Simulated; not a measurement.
# 1T-SnS2 monolayer in a perpendicular field, part 4 of 4

Wanted: the out-of-plane response of the 1T-SnS2 monolayer. A positive field points along +c.

Plane-wave DFT, r2SCAN-D4, built-in PAW (set soft_1); PAW set soft_1 (the session's first sound run).

So far, equivalent conductor thickness p/(ε₀AE) (Å): step 9 (response, atoms held, r2SCAN-D4) 4.69; step 12 (ions relaxed, r2SCAN-D4) 4.80; step 15 (LDA) 4.77.

### 17. Same geometry, cutoff 420 eV, functional PBE (run 2)

Level of this step: plane-wave DFT, PBE, built-in PAW (set soft_1); PAW set soft_1.

The same run in the opposite field.

Input file input.yaml:

```yaml
crystal:
  lattice:
    - [3.6595936231, 0.0, 0.0]
    - [-1.8297968115, 3.1693010451, 0.0]
    - [0.0, 0.0, 20.928363052]
  atoms:
    - { symbol: S, position: [0.6666666667, 0.3333333333, 0.4300384114] }
    - { symbol: Sn, position: [0.0, 0.0, 0.5] }
    - { symbol: S, position: [0.3333333333, 0.6666666667, 0.5699615886] }
kpoints:
  mp_grid: { grid: [6, 6, 1] }
hamiltonian:
  xc: pbe
  pseudopotentials: { kind: paw, paw: { folder: soft_1 } }
scf:
  occupations: { method: fermi_dirac, width: 0.02585 }
  convergence: { dr2_threshold: 1.0e-09 }
efield:
  axis: 3
  dipole_correction: true
  ramp_position: 0.9403
  ramp_width: 0.1195
  amplitude: -0.1
output:
  write_potential: true
  write_density: true
  volumetric_format: npy
```

The run is started by

```
dft run input.yaml --threads 4 --pin off --max-ram 6144MiB --backend cpu --events-out ev --progress --plain --runs-dir out
```

Numbers of over 12 decimals in the logs are rounded to 6 here.

The program printed:

```text
[...]
Crystal: 3 atoms, lattice volume = 242.735 Å³
Basis set: ecut = 420 eV, 4689 PW (Γ)
Bands: 17, of which v1, the nominal top of the filled ones, is band 13 counted from 1 (12 counted from 0)
Symmetry: 6 space group operations
k-points: 7 of 36 (time reversal used)
[...]
--- Band table (eV; the first three rows and the last of 7) ---
  k-point 0: bands = [... 9 lower, -3.6054, -3.6054, -3.2152, -3.2152, -0.6120, 0.7449, 2.3645, 2.3645]
  k-point 1: bands = [... 9 lower, -4.2693, -4.1823, -3.7922, -3.1143, -0.0877, 1.6075, 2.5877, 2.9676]
  k-point 2: bands = [... 9 lower, -5.1139, -5.0678, -3.5964, -3.2626, -0.9639, 1.8866, 3.1489, 3.5921]
  k-point 6: bands = [... 9 lower, -6.6761, -6.2579, -3.7303, -3.7173, -0.3280, 3.1501, 3.1598, 4.5382]
[key lines of the parts left out:]
SCF converged after 11 iterations
Free energy (F): -7829.534011 eV
Fermi energy:    -2.285588 eV
Dipole field:    D = -0.022666 V/Å  (p = -0.030405 e·Å, saw-weighted, corrected)
```

Wall time 2 s (4 threads of Arm Neoverse V1, shared host); peak memory 0.39 GiB; 5.5 s of CPU time.

The dipole is -0.0304 e·Å.

### 18. Response at this level

This step: plane-wave DFT, PBE, built-in PAW (set soft_1); response to a field along the normal, atoms held; PAW set soft_1.

The induced dipole is that of a conductor 4.74 Å thick.

### 19. Same geometry, cutoff 500 eV, functional r2SCAN

This step: plane-wave DFT, r2SCAN, built-in PAW (set soft_1); PAW set soft_1.

The geometry is kept and the functional is r2SCAN; other changes against the main runs: SCF threshold 1.0e-10 → 1.0e-09 eV, k-mesh 18×18×1 → 6×6×1 and no dispersion term, which doesn't act on the electrons.

input.yaml, as its differences from that of step 17:

```diff
@@ -12,3 +12,3 @@
 hamiltonian:
-  xc: pbe
+  xc: r2scan
   pseudopotentials: { kind: paw, paw: { folder: soft_1 } }
@@ -22,3 +22,3 @@
   ramp_width: 0.1195
-  amplitude: -0.1
+  amplitude: 0.1
 output:
```

The program printed:

```text
[...]
Crystal: 3 atoms, lattice volume = 242.735 Å³
Basis set: ecut = 500 eV, 6221 PW (Γ), exchange–correlation on 108×108×640 points (64 copies of the dense FFT grid, shifted against one another)
Bands: 17, of which v1, the nominal top of the filled ones, is band 13 counted from 1 (12 counted from 0)
Symmetry: 6 space group operations
k-points: 7 of 36 (time reversal used)
[...]
--- Band table (eV; the first three rows and the last of 7) ---
  k-point 0: bands = [... 9 lower, -3.9303, -3.9303, -3.5224, -3.5224, -0.4311, 0.9847, 2.5146, 2.5146]
  k-point 1: bands = [... 9 lower, -4.6115, -4.4910, -4.1135, -3.4176, 0.0135, 1.8680, 2.8684, 3.1495]
  k-point 2: bands = [... 9 lower, -5.4625, -5.4354, -3.9127, -3.5682, -0.9146, 2.1358, 3.4084, 3.8150]
  k-point 6: bands = [... 9 lower, -7.0540, -6.6445, -4.0470, -4.0326, -0.2684, 3.4148, 3.4261, 4.8385]
[key lines of the parts left out:]
SCF converged after 11 iterations
Free energy (F): -7851.761645 eV
Fermi energy:    -2.422485 eV
Dipole field:    D = 0.022396 V/Å  (p = 0.030042 e·Å, saw-weighted, corrected)
```

Elapsed: 5.1 s, on 4 threads; peak memory 0.77 GiB.

The dipole is 0.0300 e·Å.

### 20. Same geometry, cutoff 500 eV, functional r2SCAN (run 2)

The same run in the opposite field.

input.yaml, as its differences from that of step 19:

```diff
@@ -22,3 +22,3 @@
   ramp_width: 0.1195
-  amplitude: 0.1
+  amplitude: -0.1
 output:
```

The program printed:

```text
[...]
Crystal: 3 atoms, lattice volume = 242.735 Å³
Basis set: ecut = 500 eV, 6221 PW (Γ), exchange–correlation on 108×108×640 points (64 copies of the dense FFT grid, shifted against one another)
Bands: 17, of which v1, the nominal top of the filled ones, is band 13 counted from 1 (12 counted from 0)
Symmetry: 6 space group operations
k-points: 7 of 36 (time reversal used)
[...]
--- Band table (eV; the first three rows and the last of 7) ---
  k-point 0: bands = [... 9 lower, -3.9301, -3.9301, -3.5222, -3.5222, -0.4310, 0.9848, 2.5148, 2.5148]
  k-point 1: bands = [... 9 lower, -4.6113, -4.4908, -4.1133, -3.4175, 0.0137, 1.8682, 2.8686, 3.1497]
  k-point 2: bands = [... 9 lower, -5.4623, -5.4353, -3.9125, -3.5680, -0.9145, 2.1359, 3.4086, 3.8152]
  k-point 6: bands = [... 9 lower, -7.0538, -6.6443, -4.0468, -4.0325, -0.2682, 3.4150, 3.4262, 4.8386]
[key lines of the parts left out:]
SCF converged after 11 iterations
Free energy (F): -7851.761645 eV
Fermi energy:    -2.422322 eV
Dipole field:    D = -0.022396 V/Å  (p = -0.030043 e·Å, saw-weighted, corrected)
```

The job ended after 5 s (4 threads; peak memory 0.77 GiB; 17 s of CPU time).

The dipole is -0.0300 e·Å.

### 21. Response at this level

This step: plane-wave DFT, r2SCAN, built-in PAW (set soft_1); response to a field along the normal, atoms held; PAW set soft_1.

The induced dipole is that of a conductor 4.69 Å thick.

### 22. Same geometry, cutoff 420 eV, functional HSE06

This step: plane-wave DFT, HSE06, built-in PAW (set soft_1); PAW set soft_1.

The geometry is kept and the functional is HSE06; other changes against the main runs: SCF threshold 1.0e-10 → 1.0e-09 eV, cutoff 500 → 420, k-mesh 18×18×1 → 6×6×1 and no dispersion term, which doesn't act on the electrons.

input.yaml, as its differences from that of step 20:

```diff
@@ -12,3 +12,3 @@
 hamiltonian:
-  xc: r2scan
+  xc: hse06
   pseudopotentials: { kind: paw, paw: { folder: soft_1 } }
@@ -22,3 +22,3 @@
   ramp_width: 0.1195
-  amplitude: -0.1
+  amplitude: 0.1
 output:
```

The program printed:

```text
[...]
Crystal: 3 atoms, lattice volume = 242.735 Å³
Basis set: ecut = 420 eV, 4689 PW (Γ)
Bands: 17, of which v1, the nominal top of the filled ones, is band 13 counted from 1 (12 counted from 0)
Symmetry: 6 space group operations
k-points: 7 of 36 (time reversal used)
[...]
k-point 0: bands = [... 9 lower, -4.2867, -4.2867, -3.8386, -3.8386, -0.3031, 1.0545]
  k-point 1: bands = [... 9 lower, -5.0066, -4.8830, -4.5408, -3.7293, 0.2494, 1.9737]
  k-point 2: bands = [... 9 lower, -5.9601, -5.8806, -4.3312, -3.8941, -0.7079, 2.2722]
  k-point 6: bands = [... 9 lower, -7.6529, -7.1818, -4.4518, -4.4379, 0.0045, 3.6219]
  guard bands above this table: 2 of the run's 17 bands. The solve was not asked for them (output.publish_guard_bands: true or output.eigenvalues: true publishes all)
[key lines of the parts left out:]
Free energy (F): -7834.765771 eV
Fermi energy:    -2.484944 eV
Dipole field:    D = 0.022351 V/Å  (p = 0.029982 e·Å, saw-weighted, corrected)
```

It took 28 s on 4 threads; peak memory 2.6 GiB.

A gap read on the k-mesh alone can miss the band edges.

The dipole is 0.0300 e·Å.

### 23. Same geometry, cutoff 420 eV, functional HSE06 (run 2)

The same run in the opposite field.

input.yaml, as its differences from that of step 22:

```diff
@@ -22,3 +22,3 @@
   ramp_width: 0.1195
-  amplitude: 0.1
+  amplitude: -0.1
 output:
```

The program printed:

```text
[...]
Crystal: 3 atoms, lattice volume = 242.735 Å³
Basis set: ecut = 420 eV, 4689 PW (Γ)
Bands: 17, of which v1, the nominal top of the filled ones, is band 13 counted from 1 (12 counted from 0)
Symmetry: 6 space group operations
k-points: 7 of 36 (time reversal used)
[...]
--- Band table (eV; the first three rows and the last of 7) ---
  k-point 0: bands = [... 9 lower, -4.2866, -4.2866, -3.8384, -3.8384, -0.3030, 1.0547]
  k-point 1: bands = [... 9 lower, -5.0064, -4.8828, -4.5406, -3.7291, 0.2496, 1.9739]
  k-point 2: bands = [... 9 lower, -5.9599, -5.8804, -4.3311, -3.8939, -0.7077, 2.2723]
  k-point 6: bands = [... 9 lower, -7.6528, -7.1817, -4.4516, -4.4377, 0.0047, 3.6220]
[...]
[key lines of the parts left out:]
Free energy (F): -7834.765771 eV
Fermi energy:    -2.484781 eV
Dipole field:    D = -0.022350 V/Å  (p = -0.029982 e·Å, saw-weighted, corrected)
```

It took 27 s on 4 threads; peak memory 2.5 GiB; 87 s of CPU time.

The dipole is -0.0300 e·Å.

### 24. Side by side

Times are for 4 threads of Arm Neoverse V1, shared host. The series side by side:

| no. | functional | field | dipole along the normal (e·Å) | time | memory (GiB) |
| --- | --- | --- | --- | --- | --- |
| 1 | lda | 0.1 V/Å | 0.03058 | 1.9 s | 0.38 |
| 2 | lda | -0.1 V/Å | -0.03059 | 1.9 s | 0.38 |
| 3 | pbe | 0.1 V/Å | 0.03040 | 1.9 s | 0.39 |
| 4 | pbe | -0.1 V/Å | -0.03040 | 2 s | 0.39 |
| 5 | r2scan | 0.1 V/Å | 0.03004 | 5.1 s | 0.77 |
| 6 | r2scan | -0.1 V/Å | -0.03004 | 5 s | 0.77 |
| 7 | hse06 | 0.1 V/Å | 0.02998 | 28 s | 2.6 |
| 8 | hse06 | -0.1 V/Å | -0.02998 | 27 s | 2.5 |

### 25. Response at this level

This step: plane-wave DFT, HSE06, built-in PAW (set soft_1); response to a field along the normal, atoms held; PAW set soft_1.

The induced dipole is that of a conductor 4.68 Å thick.

### 26. Varying the input

This step: plane-wave DFT, r2SCAN-D4, built-in PAW (set soft_1).

An input spoilt on purpose, to show how the run answers: it repeats the earlier run at 0.1 V/Å with efield.ramp_position from 0.9403 to 0.475, and scf.max_iter set to 50.

input.yaml, the sections that differ from step 23:

```yaml
kpoints:
  mp_grid: { grid: [18, 18, 1] }
  band_path:
    path: [[0, 0, 0], [0.5, 0, 0], [0.33333333, 0.33333333, 0], [0, 0, 0]]
    npoints: 16
hamiltonian:
  xc: r2scan
  dispersion: d4
  pseudopotentials: { kind: paw, paw: { folder: soft_1 } }
scf:
  occupations: { method: fermi_dirac, width: 0.02585 }
  convergence: { dr2_threshold: 1.0e-10 }
  max_iter: 50
efield:
  axis: 3
  dipole_correction: true
  ramp_position: 0.475
  ramp_width: 0.1195
  amplitude: 0.1
# crystal, output: as in step 23
```

The program printed:

```text
Engine: dft, aarch64-unknown-linux-gnu
Pseudopotentials: kind: paw
Pseudopotential: S, paw, valence charge 6, recommended cutoff 500 eV (meta_gga), soft_1/S.paw
Pseudopotential: Sn, paw, valence charge 14, recommended cutoff 500 eV (meta_gga), soft_1/Sn.paw
Functional definition: r2SCAN
  parameter k0 = 0.174
  parameter k1 = 0.065
  parameter a1 = 4.9479
  exchange = r2scan_x(k0 = k0, k1 = k1, a1 = a1)
  correlation = r2scan_c
Crystal: 3 atoms, lattice volume = 242.735 Å³
Basis set: ecut = 500 eV, 6221 PW (Γ), exchange–correlation on 108×108×640 points (64 copies of the dense FFT grid, shifted against one another)
Bands: 17, of which v1, the nominal top of the filled ones, is band 13 counted from 1 (12 counted from 0)
Symmetry: 6 space group operations
k-points: 37 of 324 (time reversal used)
Non-local potential: S, projectors of the file, l = 0: 2, l = 1: 2, l = 2: 1
Non-local potential: Sn, projectors of the file, l = 0: 2, l = 1: 2, l = 2: 2, l = 3: 1
PAW form: soft (Blöchl's): semilocal exchange-correlation on the pseudo side does not see the compensation charge
PAW frozen core: S, regenerated for the run's functional (the file was generated under x = pbe(κ = 0.804, μ = 0.219515), c = pbe(β = 0.066725))
PAW frozen core: Sn, regenerated for the run's functional (the file was generated under x = pbe(κ = 0.804, μ = 0.219515), c = pbe(β = 0.066725))
PAW one-centre angular grid: S, 302 points (default); XC on 160 Gauss nodes
PAW one-centre angular grid: Sn, 590 points (default); XC on 160 Gauss nodes
Initial density: superposition of atomic densities (neutral atoms: chi_scale 0, normalization atom)
Initial wavefunctions: pseudopotential atomic-orbital guess
Functional: x = r2scan, c = r2scan; τ floored in thin density (d = 2e-4 eV/Å³)
Error: efield: ion 1 (Sn) at fractional coordinate 0.5000 along the field axis lies inside the sawtooth ramp with 2 of the planes that the density is read on at each end, [0.4625, 0.6070] — the ramp must sit in vacuum (an ion there feels the fictitious reversed slope); set or move the ramp (efield.ramp_position / ramp_width) or move the geometry
```

Elapsed: 0.46 s, on 4 threads; peak memory 0.34 GiB.

The program refused the input before any cycle.

The program's message: “Error: efield: ion 1 (Sn) at fractional coordinate 0.5000 along the field axis lies inside the sawtooth ramp with 2 of the planes that the density is read on at each end, [0.4625, 0.6070] — the ramp m …”

The fault put into the input: the ramp among the atoms.

### 27. The same run with other settings

An input spoilt on purpose, to show how the run answers: it repeats the earlier run at 0.1 V/Å with efield.ramp_width from 0.1195 to 0.9, and scf.max_iter set to 75.

input.yaml, as its differences from that of step 26:

```diff
@@ -21,3 +21,3 @@
   convergence: { dr2_threshold: 1.0e-10 }
-  max_iter: 50
+  max_iter: 75
 efield:
@@ -25,4 +25,4 @@
   dipole_correction: true
-  ramp_position: 0.475
-  ramp_width: 0.1195
+  ramp_position: 0.9403
+  ramp_width: 0.9
   amplitude: 0.1
```

The program printed:

```text
Engine: dft, aarch64-unknown-linux-gnu
Pseudopotentials: kind: paw
Pseudopotential: S, paw, valence charge 6, recommended cutoff 500 eV (meta_gga), soft_1/S.paw
Pseudopotential: Sn, paw, valence charge 14, recommended cutoff 500 eV (meta_gga), soft_1/Sn.paw
Functional definition: r2SCAN
  parameter k0 = 0.174
  parameter k1 = 0.065
  parameter a1 = 4.9479
  exchange = r2scan_x(k0 = k0, k1 = k1, a1 = a1)
  correlation = r2scan_c
Crystal: 3 atoms, lattice volume = 242.735 Å³
Basis set: ecut = 500 eV, 6221 PW (Γ), exchange–correlation on 108×108×640 points (64 copies of the dense FFT grid, shifted against one another)
Bands: 17, of which v1, the nominal top of the filled ones, is band 13 counted from 1 (12 counted from 0)
Symmetry: 6 space group operations
k-points: 37 of 324 (time reversal used)
Non-local potential: S, projectors of the file, l = 0: 2, l = 1: 2, l = 2: 1
Non-local potential: Sn, projectors of the file, l = 0: 2, l = 1: 2, l = 2: 2, l = 3: 1
PAW form: soft (Blöchl's): semilocal exchange-correlation on the pseudo side does not see the compensation charge
PAW frozen core: S, regenerated for the run's functional (the file was generated under x = pbe(κ = 0.804, μ = 0.219515), c = pbe(β = 0.066725))
PAW frozen core: Sn, regenerated for the run's functional (the file was generated under x = pbe(κ = 0.804, μ = 0.219515), c = pbe(β = 0.066725))
PAW one-centre angular grid: S, 302 points (default); XC on 160 Gauss nodes
PAW one-centre angular grid: Sn, 590 points (default); XC on 160 Gauss nodes
Initial density: superposition of atomic densities (neutral atoms: chi_scale 0, normalization atom)
Initial wavefunctions: pseudopotential atomic-orbital guess
Functional: x = r2scan, c = r2scan; τ floored in thin density (d = 2e-4 eV/Å³)
Error: efield: ion 0 (S) at fractional coordinate 0.4300 along the field axis lies inside the sawtooth ramp with 2 of the planes that the density is read on at each end, [0.9278, 0.8528] — the ramp must sit in vacuum (an ion there feels the fictitious reversed slope); set or move the ramp (efield.ramp_position / ramp_width) or move the geometry
```

The job ended after 0.45 s (4 threads; peak memory 0.34 GiB).

The program refused the input before any cycle.

The program's message: “Error: efield: ion 0 (S) at fractional coordinate 0.4300 along the field axis lies inside the sawtooth ramp with 2 of the planes that the density is read on at each end, [0.9278, 0.8528] — the ramp mu …”

The fault put into the input: a ramp so wide that it reaches the atoms.

### 28. Outcome

* gap without field: 1.97 eV
* ionisation energy, upper face: 7.11 eV
* electron affinity, upper face: 5.14 eV
* equivalent conductor thickness, atoms held: 4.69 Å
* equivalent conductor thickness, atoms relaxed: 4.80 Å
* equivalent conductor thickness, LDA: 4.77 Å
* equivalent conductor thickness, PBE: 4.74 Å
* equivalent conductor thickness, r2SCAN: 4.69 Å
* equivalent conductor thickness, HSE06: 4.68 Å

What this shows: The induced dipole equals that of a perfect conductor 4.69 Å thick, while the outer atoms lie 2.93 Å apart; an out-of-plane ε follows only once a thickness t is chosen, by 1 − 1/ε = 4.69 Å / t. The gap stays within 0.01 eV of 1.97 eV over the fields run, up to 0.35 V/Å in size. Letting the atoms follow the field adds 0.12 Å to the equivalent conductor thickness: the ionic part of the response. Across the functionals the thickness runs from 4.68 to 4.77 Å; those runs use a coarser k-mesh, so they are to be compared with each other. Semilocal functionals give gaps that are too small, and excitons are not included. Spin-orbit coupling is left out, which matters for the bands of elements this heavy.

[Logs are printed without paths, hosts, clocks, repeated set-up lines and the standing remarks that a program may print on its own settings, such as how far it seeks lower states.]

[Hosts, paths, dates, database ids (printed as entryN), source tags and the programs' standing remarks are cut or masked in the printed files.]

[Maps of the electrostatic potential energy from the program leave out the sawtooth potential of an applied field or a dipole correction, so their vacuum need not be flat; planar profiles and work functions include it.]
